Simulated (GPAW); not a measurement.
# 1T-SnSSe monolayer in an electric field, part 2 of 2

How does 1T-SnSSe monolayer screen a perpendicular field?

GPAW 26.7.0; GPAW, PAW setups; layer in a repeated cell with vacuum, relaxation of atoms and in-plane cell (the session's first sound run).

So far, dipole along the normal (e·Å): step 2 (relaxing the atoms) -0.0315; step 3 (the slab's potential) -0.0229; step 4 (field on) -0.0915.

### 5. In a field

Level of this step: GPAW, PAW setups; slab in vacuum (GPAW).

The input, run.py:

```python
import json
import numpy as np
from ase import Atoms
from gpaw import GPAW, PW
from gpaw.external import ConstantElectricField

slab = Atoms(
    ['Se', 'Sn', 'S'],
    positions=[
        [1.89039, 1.09142, 8.00000],
        [0.00000, -0.00000, 9.61268],
        [-0.00000, 2.18283, 11.06959]],
    cell=[[3.78077, -0.0, 0.0], [-1.89039, 3.27425, 0.0], [0.0, 0.0, 19.0696]],
    pbc=[True, True, False])

slab.calc = GPAW(mode=PW(400), xc='PBE', kpts={'size': (9, 9, 1), 'gamma': True},
                 occupations={'name': 'fermi-dirac', 'width': 0.05}, nbands='200%',
                 convergence={'density': 1e-05}, maxiter=200,
                 poissonsolver={'dipolelayer': 'xy'},
                 external=ConstantElectricField(-0.1, [0, 0, 1]),
                 symmetry={'tolerance': 1e-3}, txt='slab.txt')
result = {}
energy = slab.get_potential_energy()
fermi = slab.calc.get_fermi_level()
v = slab.calc.get_electrostatic_potential().mean((0, 1)) - fermi
n = slab.calc.get_pseudo_density().mean((0, 1))
L = slab.cell[2, 2]
z = np.arange(len(v)) * L / len(v)
low, high = slab.positions[:, 2].min(), slab.positions[:, 2].max()
below, above = np.interp([low - 5.8, high + 5.8], z, v)
slopes = [np.interp(x, z, np.gradient(v, z)) for x in (low - 5.8, high + 5.8)]
eps = np.array([[slab.calc.get_eigenvalues(k, s) for k in range(len(slab.calc.get_ibz_k_points()))]
                for s in range(slab.calc.get_number_of_spins())]) - fermi
top, bottom = eps[eps < 0].max(), eps[eps > 0].min()
dipole = slab.get_dipole_moment()[2]
print(f'energy {energy:.4f} eV, Fermi level {fermi:.4f} eV, dipole {dipole:.5f} e A')
print(f'potential 5.8 A off the faces, from the Fermi level: lower {below:.4f} eV, upper {above:.4f} eV')
print(f'slope of the potential there: lower {slopes[0]:.5f}, upper {slopes[1]:.5f} eV/A')
print(f'nearest levels on the mesh: {top:.4f} and {bottom:.4f} eV')
print('magnetic moment', round(slab.get_magnetic_moment(), 3))
result.update(energy=energy, fermi=fermi, dipole=dipole, below=below, above=above, slopes=slopes, edges=[top, bottom],
              z=z.tolist(), v=v.tolist(), n=n.tolist(), positions=slab.positions.tolist(),
              forces=slab.get_forces(apply_constraint=False).tolist(), moments=slab.get_magnetic_moments().tolist())
json.dump(result, open('result.json', 'w'))
```

Launch:

```sh
OMP_NUM_THREADS=1 OPENBLAS_NUM_THREADS=1 python run.py
```

Output:

```text
energy -12.5603 eV, Fermi level -2.2828 eV, dipole -0.05714 e A
potential 5.8 A off the faces, from the Fermi level: lower 5.2985 eV, upper 6.1340 eV
slope of the potential there: lower -0.00005, upper 0.00005 eV/A
nearest levels on the mesh: -0.5185 and 0.5139 eV
magnetic moment 0.0
```

Run time: 71 s. Hardware: 1 thread of Arm Neoverse V2, shared host; peak memory 0.3 GiB.

This step gave:

```
dipole along the normal                                         : -0.05714 e·Å
levels nearest the Fermi level on the mesh                      : -0.5185, 0.5139 eV from the Fermi level
potential below the slab, the applied field's own ramp left out : 5.298 eV from the Fermi level
potential above the slab, the applied field's own ramp left out : 6.134 eV from the Fermi level
```

Table of electrostatic potential energy of an electron (without an applied field's), less the Fermi level, planar mean by z:

```
z (Å)  electrostatic potential energy of an electron (without an applied field's), less the Fermi level, planar mean (eV)
  0.0                                                                                                                5.72
  0.5                                                                                                                5.30
  1.0                                                                                                                5.30
  1.5                                                                                                                5.30
  2.0                                                                                                                5.30
  2.5                                                                                                                5.30
  3.0                                                                                                                5.30
  3.5                                                                                                                5.30
  4.0                                                                                                                5.30
  4.5                                                                                                                5.30
  5.0                                                                                                                5.29
  5.5                                                                                                                5.27
  6.0                                                                                                                5.19
  6.5                                                                                                                4.82
  7.0                                                                                                                3.17
  7.5                                                                                                               -3.50
  8.0                                                                                                               -14.5
  8.5                                                                                                               -6.01
  9.0                                                                                                               -5.83
  9.5                                                                                                               -14.6
 10.0                                                                                                               -9.99
 10.5                                                                                                               -4.96
 11.0                                                                                                               -12.1
 11.5                                                                                                               -2.93
 12.0                                                                                                                4.00
 12.5                                                                                                                5.68
 13.0                                                                                                                6.03
 13.5                                                                                                                6.11
 14.0                                                                                                                6.13
 14.5                                                                                                                6.13
 15.0                                                                                                                6.13
 15.5                                                                                                                6.13
 16.0                                                                                                                6.13
 16.5                                                                                                                6.13
 17.0                                                                                                                6.13
 17.5                                                                                                                6.13
 18.0                                                                                                                6.13
 18.5                                                                                                                6.13
```

The dipole is now -0.0571 e Å, against -0.023 in the run without a field.

### 6. In a field

run.py: that of step 5 with these lines changed.

```diff
@@ -19,3 +19,3 @@
                  poissonsolver={'dipolelayer': 'xy'},
-                 external=ConstantElectricField(-0.1, [0, 0, 1]),
+                 external=ConstantElectricField(-0.05, [0, 0, 1]),
                  symmetry={'tolerance': 1e-3}, txt='slab.txt')
```

Output:

```text
energy -12.5578 eV, Fermi level -2.2866 eV, dipole -0.03996 e A
potential 5.8 A off the faces, from the Fermi level: lower 5.4287 eV, upper 6.0131 eV
slope of the potential there: lower -0.00005, upper 0.00004 eV/A
nearest levels on the mesh: -0.5207 and 0.5153 eV
magnetic moment 0.0
```

Elapsed: 70 s, on 1 thread; peak memory 0.3 GiB.

Electrostatic potential energy of an electron (without an applied field's), less the Fermi level, planar mean against z:

| z (Å) | electrostatic potential energy of an electron (without an applied field's), less the Fermi level, planar mean (eV) |
| --- | --- |
| 0 | 5.72 |
| 1 | 5.43 |
| 2 | 5.43 |
| 3 | 5.43 |
| 4 | 5.43 |
| 5 | 5.42 |
| 6 | 5.32 |
| 7 | 3.29 |
| 8 | -14.4 |
| 9 | -5.81 |
| 10 | -10.0 |
| 11 | -12.1 |
| 12 | 3.90 |
| 13 | 5.92 |
| 14 | 6.01 |
| 15 | 6.01 |
| 16 | 6.01 |
| 17 | 6.01 |
| 18 | 6.01 |

### 7. Field on

run.py: that of step 6 with these lines changed.

```diff
@@ -19,3 +19,3 @@
                  poissonsolver={'dipolelayer': 'xy'},
-                 external=ConstantElectricField(-0.05, [0, 0, 1]),
+                 external=ConstantElectricField(0.05, [0, 0, 1]),
                  symmetry={'tolerance': 1e-3}, txt='slab.txt')
```

Output:

```text
energy -12.5556 eV, Fermi level -2.2948 eV, dipole -0.00561 e A
potential 5.8 A off the faces, from the Fermi level: lower 5.6901 eV, upper 5.7722 eV
slope of the potential there: lower -0.00006, upper 0.00004 eV/A
nearest levels on the mesh: -0.5250 and 0.5182 eV
magnetic moment 0.0
```

It took 70 s on 1 thread; peak memory 0.3 GiB.

### 8. Field on

run.py: that of step 7 with these lines changed.

```diff
@@ -19,3 +19,3 @@
                  poissonsolver={'dipolelayer': 'xy'},
-                 external=ConstantElectricField(0.05, [0, 0, 1]),
+                 external=ConstantElectricField(0.1, [0, 0, 1]),
                  symmetry={'tolerance': 1e-3}, txt='slab.txt')
```

Output:

```text
energy -12.5557 eV, Fermi level -2.2993 eV, dipole 0.01158 e A
potential 5.8 A off the faces, from the Fermi level: lower 5.8214 eV, upper 5.6522 eV
slope of the potential there: lower -0.00006, upper 0.00003 eV/A
nearest levels on the mesh: -0.5272 and 0.5196 eV
magnetic moment 0.0
```

Elapsed: 70 s, on 1 thread; peak memory 0.3 GiB.

The electrostatic potential energy of an electron (without an applied field's), less the Fermi level, planar mean by z:

```
z (Å)  electrostatic potential energy of an electron (without an applied field's), less the Fermi level, planar mean (eV)
  0.0                                                                                                                5.74
  0.5                                                                                                                5.82
  1.0                                                                                                                5.82
  1.5                                                                                                                5.82
  2.0                                                                                                                5.82
  2.5                                                                                                                5.82
  3.0                                                                                                                5.82
  3.5                                                                                                                5.82
  4.0                                                                                                                5.82
  4.5                                                                                                                5.82
  5.0                                                                                                                5.81
  5.5                                                                                                                5.79
  6.0                                                                                                                5.71
  6.5                                                                                                                5.32
  7.0                                                                                                                3.63
  7.5                                                                                                               -3.12
  8.0                                                                                                               -14.2
  8.5                                                                                                               -5.81
  9.0                                                                                                               -5.73
  9.5                                                                                                               -14.5
 10.0                                                                                                               -10.1
 10.5                                                                                                               -5.13
 11.0                                                                                                               -12.3
 11.5                                                                                                               -3.28
 12.0                                                                                                                3.58
 12.5                                                                                                                5.22
 13.0                                                                                                                5.56
 13.5                                                                                                                5.63
 14.0                                                                                                                5.65
 14.5                                                                                                                5.65
 15.0                                                                                                                5.65
 15.5                                                                                                                5.65
 16.0                                                                                                                5.65
 16.5                                                                                                                5.65
 17.0                                                                                                                5.65
 17.5                                                                                                                5.65
 18.0                                                                                                                5.65
 18.5                                                                                                                5.65
```

The dipole is now 0.0116 e Å, against -0.023 in the run without a field.

### 9. In a field

run.py: that of step 8 with these lines changed.

```diff
@@ -19,3 +19,3 @@
                  poissonsolver={'dipolelayer': 'xy'},
-                 external=ConstantElectricField(0.1, [0, 0, 1]),
+                 external=ConstantElectricField(0.2, [0, 0, 1]),
                  symmetry={'tolerance': 1e-3}, txt='slab.txt')
```

Output:

```text
energy -12.5586 eV, Fermi level -2.3088 eV, dipole 0.04597 e A
potential 5.8 A off the faces, from the Fermi level: lower 6.0849 eV, upper 5.4130 eV
slope of the potential there: lower -0.00007, upper 0.00003 eV/A
nearest levels on the mesh: -0.5315 and 0.5224 eV
magnetic moment 0.0
```

Wall time 71 s (1 thread); peak memory 0.3 GiB.

The dipole is now 0.0460 e Å, against -0.023 in the run without a field.

### 10. In a field

run.py: that of step 9 with these lines changed.

```diff
@@ -19,3 +19,3 @@
                  poissonsolver={'dipolelayer': 'xy'},
-                 external=ConstantElectricField(0.2, [0, 0, 1]),
+                 external=ConstantElectricField(0.3, [0, 0, 1]),
                  symmetry={'tolerance': 1e-3}, txt='slab.txt')
```

Output:

```text
energy -12.5649 eV, Fermi level -2.3192 eV, dipole 0.08039 e A
potential 5.8 A off the faces, from the Fermi level: lower 6.3499 eV, upper 5.1747 eV
slope of the potential there: lower -0.00008, upper 0.00002 eV/A
nearest levels on the mesh: -0.5358 and 0.5251 eV
magnetic moment 0.0
```

Run time: 70 s. Hardware: 1 thread; peak memory 0.3 GiB.

The dipole is now 0.0804 e Å, against -0.023 in the run without a field.

### 11. The series

The members are put on one axis.

This step: induced dipole against applied field (GPAW 26.7.0).

Table of dipole along the normal by field:

```
field (V/Å)  dipole along the normal (e·Å)
     -0.200                        -0.0915
     -0.100                        -0.0571
     -0.050                        -0.0400
      0.000                        -0.0229
      0.050                       -0.00561
      0.100                         0.0116
      0.200                         0.0460
      0.300                         0.0804
```

### 12. Summary of results

- work function, upper and lower face (Fermi level placed in the gap by the smearing): 5.892 and 5.559 eV
- ionisation energy from the upper face (highest filled level on the mesh): 6.42 eV
- electron affinity from the upper face (lowest empty Kohn-Sham level on the mesh): 5.38 eV
- dipole along the normal: -0.0229 e Å
- induced dipole per field: 0.344 e Å per V/Å
- out-of-plane polarisability per area, α/(ε0 A): 5.02 Å

What this shows: The field induces 0.344 e Å per V/Å, a polarisable thickness α/(ε0 A) of 5.02 Å beside 3.07 Å between the outermost nuclei. A perfect conductor would give the distance between its two image planes; a dielectric of thickness t gives t(1 - 1/ε). The two faces differ by 0.33 eV, the step that the slab's dipole makes (e p/(ε0 A) gives 0.33 eV), so the dipole layer is needed. The levels nearest the Fermi level on the mesh lie 1.04 eV apart, so the slab is gapped there: the smearing puts the Fermi level inside the gap, and from either face the ionisation energy is the work function plus 0.52 eV. Both are Kohn-Sham levels on the mesh, and semilocal gaps are too small, so the affinity tends to come out too large and the ionisation energy too small. The induced dipole is linear in the field over this range. The relaxation of atoms and cell ran in a fully periodic cell without the dipole layer, so the atoms of this polar layer felt a small spurious field. The layer's cell and atoms come from the relaxation; spin-orbit coupling and temperature are left out.

[Logs are printed without paths, hosts, clocks, repeated set-up lines and the standing remarks that a program may print on its own settings, such as how far it seeks lower states.]

[Hosts, paths, dates, database ids (printed as entryN), source tags and the programs' standing remarks are cut or masked in the printed files.]
